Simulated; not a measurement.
# Simulated STM of Cu(111)-(2x1)-In surface alloy, part 3 of 3

Aim: Tersoff-Hamann images and vacuum spectra of Cu(111)-(2x1)-In surface alloy.

Plane-wave DFT, r2SCAN, built-in PAW (the session's first sound run).

So far, work function, upper face (eV): step 2 (relaxing the slab) 4.00; step 3 (band densities for the images) 4.02.

## 4. The same run with other settings

Level of this step: plane-wave DFT, r2SCAN, built-in PAW; Tersoff-Hamann images.

A run with a changed input: it repeats the earlier run that gave the images with kpoints.mp_grid.grid from [12, 30, 1] to [4, 7, 1]; its output block differs too.

input.yaml reads:

```yaml
crystal:
  lattice:
    - [5.1053109602, 0.0, 0.0]
    - [1.27632774, 2.2106644929, 0.0]
    - [0.0, 0.0, 23.7127034153]
  atoms:
    - { symbol: Cu, position: [0.0, 0.0, 0.3584576525] }
    - { symbol: Cu, position: [0.5, 0.0, 0.3584576525] }
    - { symbol: Cu, position: [0.16666667, 0.33333333, 0.4463529226] }
    - { symbol: Cu, position: [0.66666667, 0.33333333, 0.4463529226] }
    - { symbol: Cu, position: [0.337078704, 0.662921296, 0.5330553593] }
    - { symbol: Cu, position: [0.8317288925, 0.6682711075, 0.5315939206] }
    - { symbol: Cu, position: [-0.0045993272, 0.0045993272, 0.6163613719] }
    - { symbol: In, position: [0.4957220704, 0.0042779296, 0.6486180799] }
kpoints:
  mp_grid: { grid: [4, 7, 1] }
hamiltonian:
  xc: r2scan
scf:
  occupations: { method: fermi_dirac, width: 0.05 }
  convergence: { dr2_threshold: 1.0e-09 }
  n_extra_bands: 18
efield:
  axis: 3
  dipole_correction: true
  ramp_position: 0.97
  ramp_width: 0.06
output:
  band_densities: [{ e_range: [-1.0, 0] }, { e_range: [0, 1.0] }]
  write_potential: true
  write_density: true
  volumetric_format: npy
```

The run is started by

```sh
> dft run input.yaml --threads 4 --pin off --max-ram 6144MiB --backend cpu --events-out ev --progress --plain --runs-dir out
```

Numbers of over 12 decimals in the logs are rounded to 6 here.

What it wrote:

```text
[...]
Crystal: 8 atoms, lattice volume = 267.625 Å³
Basis set: ecut = 500 eV, 6843 PW (Γ), exchange–correlation on 160×80×720 points (64 copies of the dense FFT grid, shifted against one another)
Bands: 91, of which v1, the nominal top of the filled ones, is band 73 counted from 1 (72 counted from 0)
Symmetry: 1 space group operations
k-points: 15 of 28 (time reversal used)
[...]
SCF iter   1: F=—  HF=-52028.673728 eV  |F-HF|=—  |Δ(HF+E_count)|=         —  Δρ=2.44e-2  dr2=1.13e0  dr2_τ=1.29e-2  ethr=1.77e-3  p=0.046 e·Å  D=3.09e-2 V/Å  ΔV_dip=-0.73 eV  dr2_dipole=8.06e-2  V_vac-E_F(+/−)=4.32/5.05 eV  ⟨swp⟩=7.7  Hψ=6023  notcnv=0  defer=95
[...]
SCF iter  18: F=-52028.544517 eV  HF=-52028.544517 eV  |F-HF|=7.86e-10  |Δ(HF+E_count)|=  7.28e-12  Δρ=2.06e-7  dr2=7.41e-10  dr2_τ=5.13e-13  ethr=1.00e-12  p=0.043 e·Å  D=2.93e-2 V/Å  ΔV_dip=-0.70 eV  dr2_dipole=3.70e-10  V_vac-E_F(+/−)=4.03/4.72 eV  ⟨swp⟩=4.5  Hψ=3486  notcnv=0
SCF 1 converged in 18 iterations: F = -52028.544517 eV  dr2 = 7.41e-10
[...]
SCF converged after 18 iterations
[...]
Free energy (F): -52028.544517 eV
[...]
Internal energy: -52028.524883 eV  (E = F + TS)
E sigma→0 (E₀):  -52028.534700 eV
Entropy (-TS):   -0.019633 eV (-2.454 meV/atom)
Fermi energy:    3.515553 eV
Dipole field:    D = 0.029315 V/Å  (p = 0.043356 e·Å, saw-weighted, corrected)
Work function:   Φ+ = 4.0273 eV   Φ− = 4.7224 eV
[...]
--- Band table (eV; the first three rows and the last of 15) ---
  k-point 0: bands = [... 69 lower, 1.7981, 1.8821, 2.1305, 2.5389, 2.7895, 3.6592, 4.3769, 4.9899, ... 14 higher]
  k-point 1: bands = [... 69 lower, 1.7912, 1.8951, 2.2096, 2.6181, 3.4989, 3.9568, 4.7132, 6.3514, ... 14 higher]
  k-point 2: bands = [... 69 lower, 1.8635, 1.9274, 2.5829, 3.4858, 3.8770, 4.8270, 6.0267, 7.0595, ... 14 higher]
  k-point 14: bands = [... 69 lower, 2.4531, 3.1739, 3.7899, 4.9016, 5.4692, 6.3437, 7.4552, 7.7733, ... 14 higher]
--- Band densities, each state counted as filled ---
  window                                       electrons  max residual (eV)  cut levels
  e_range: [-1, 0]                              3.000000             2.4e-6           0
  e_range: [0, 1]                               2.142857             3.2e-4           0
```

It took 53 s on 4 threads of Arm Neoverse V1, shared host; peak memory 1.6 GiB.

```csv
quantity,this run,earlier run,difference
"work function, upper face (eV)",4.027,4.023,0.0044
"work function, lower face (eV)",4.722,4.850,-0.13
dipole along the normal (e·Å),0.04336,0.05162,-0.0083
decay constant at -1 V (Å⁻¹),1.252,1.208,0.044
"corrugation at -1 V, setpoint from 3 Å (Å)",0.5156,0.5547,-0.039
decay constant at +1 V (Å⁻¹),1.073,1.098,-0.024
"corrugation at +1 V, setpoint from 3 Å (Å)",0.5786,0.6403,-0.062
```

What moves beyond 0.01 in its unit (for the dipole 0.5 % and 5e-5 e·Å, for corrugations under 0.1 Å a tenth of their size): dipole along the normal (-0.00826 e·Å), work function, lower face (-0.128 eV), corrugation at +1 V, setpoint from 3 Å (-0.0617 Å), decay constant at -1 V (+0.0442 Å⁻¹) and corrugation at -1 V, setpoint from 3 Å (-0.0391 Å), among others.

The change shows in the results, which are not taken further.

## 5. Varying the input

An input spoilt on purpose, to show how the run answers: it repeats the earlier run that gave the images with scf.n_extra_bands from 18 to 0 and scf.occupations from method: fermi_dirac, width: 0.05 to method: fermi_dirac, width: 0.3, and scf.max_iter set to 60; its output block differs too.

input.yaml, as its differences from that of step 4:

```diff
@@ -15,3 +15,3 @@
 kpoints:
-  mp_grid: { grid: [4, 7, 1] }
+  mp_grid: { grid: [12, 30, 1] }
 hamiltonian:
@@ -19,5 +19,6 @@
 scf:
-  occupations: { method: fermi_dirac, width: 0.05 }
+  occupations: { method: fermi_dirac, width: 0.3 }
   convergence: { dr2_threshold: 1.0e-09 }
-  n_extra_bands: 18
+  n_extra_bands: 0
+  max_iter: 60
 efield:
```

What it wrote:

```text
Error: inconsistent input (scf.n_extra_bands, scf.occupations.method): n_bands = 73 leaves no empty band above the 73 bands per channel that the deck's 146 electrons occupy, and the occupations search for the Fermi level (a smearing at a finite width, or tetrahedra): a level found among occupied bands alone can fill a metal as an insulator; raise scf.n_extra_bands until at least 74 bands are solved (omitted, it auto-derives to 96) (see scf.n_extra_bands in the input reference)
```

It took 0.14 s on 4 threads; peak memory 0.088 GiB.

The program refused the input before any cycle.

The program's message: “Error: inconsistent input (scf.n_extra_bands, scf.occupations.method): n_bands = 73 leaves no empty band above the 73 bands per channel that the deck's 146 electrons occupy, and the occupations search …”

The fault put into the input: too few bands.

## 6. What came out

| Property | Result |
| --- | --- |
| work function | 4.02 eV |
| filled states, sample bias -0.3 V, setpoint the mean density at 3 Å | corrugation 0.51 Å, highest over In |
| filled states, sample bias -0.3 V, setpoint the mean density at 4.5 Å | corrugation 0.30 Å, highest over In |
| filled states, sample bias -1 V, setpoint the mean density at 3 Å | corrugation 0.55 Å, highest over In |
| filled states, sample bias -1 V, setpoint the mean density at 4.5 Å | corrugation 0.33 Å, highest over In |
| filled states, sample bias -2 V, setpoint the mean density at 3 Å | corrugation 0.49 Å, highest over In |
| filled states, sample bias -2 V, setpoint the mean density at 4.5 Å | corrugation 0.29 Å, highest over In |
| empty states, sample bias +0.3 V, setpoint the mean density at 3 Å | corrugation 0.52 Å, highest over In |
| empty states, sample bias +0.3 V, setpoint the mean density at 4.5 Å | corrugation 0.26 Å, highest over In |
| empty states, sample bias +1 V, setpoint the mean density at 3 Å | corrugation 0.64 Å, highest over In |
| empty states, sample bias +1 V, setpoint the mean density at 4.5 Å | corrugation 0.37 Å, highest over In |
| empty states, sample bias +2 V, setpoint the mean density at 3 Å | corrugation 0.67 Å, highest over In |
| empty states, sample bias +2 V, setpoint the mean density at 4.5 Å | corrugation 0.38 Å, highest over In |

What this shows: The bright spots lie over In in the filled states and over In in the empty states, with corrugations from 0.26 to 0.67 Å. Between 3 and 5 Å the density falls as exp(−2κz) with κ from 1.04 to 1.24 Å⁻¹, so the current drops by a factor of 7.9 to 12 per ångström. The Tersoff-Hamann model takes an s-wave tip and leaves out forces between tip and sample. The in-plane cell was held at the value typed in, not relaxed. Spin-orbit coupling is left out, which matters for the bands of elements this heavy.

[Logs are printed without paths, hosts, clocks, repeated set-up lines and the standing remarks that a program may print on its own settings, such as how far it seeks lower states.]

[Hosts, paths, dates, database ids (printed as entryN), source tags and the programs' standing remarks are cut or masked in the printed files.]
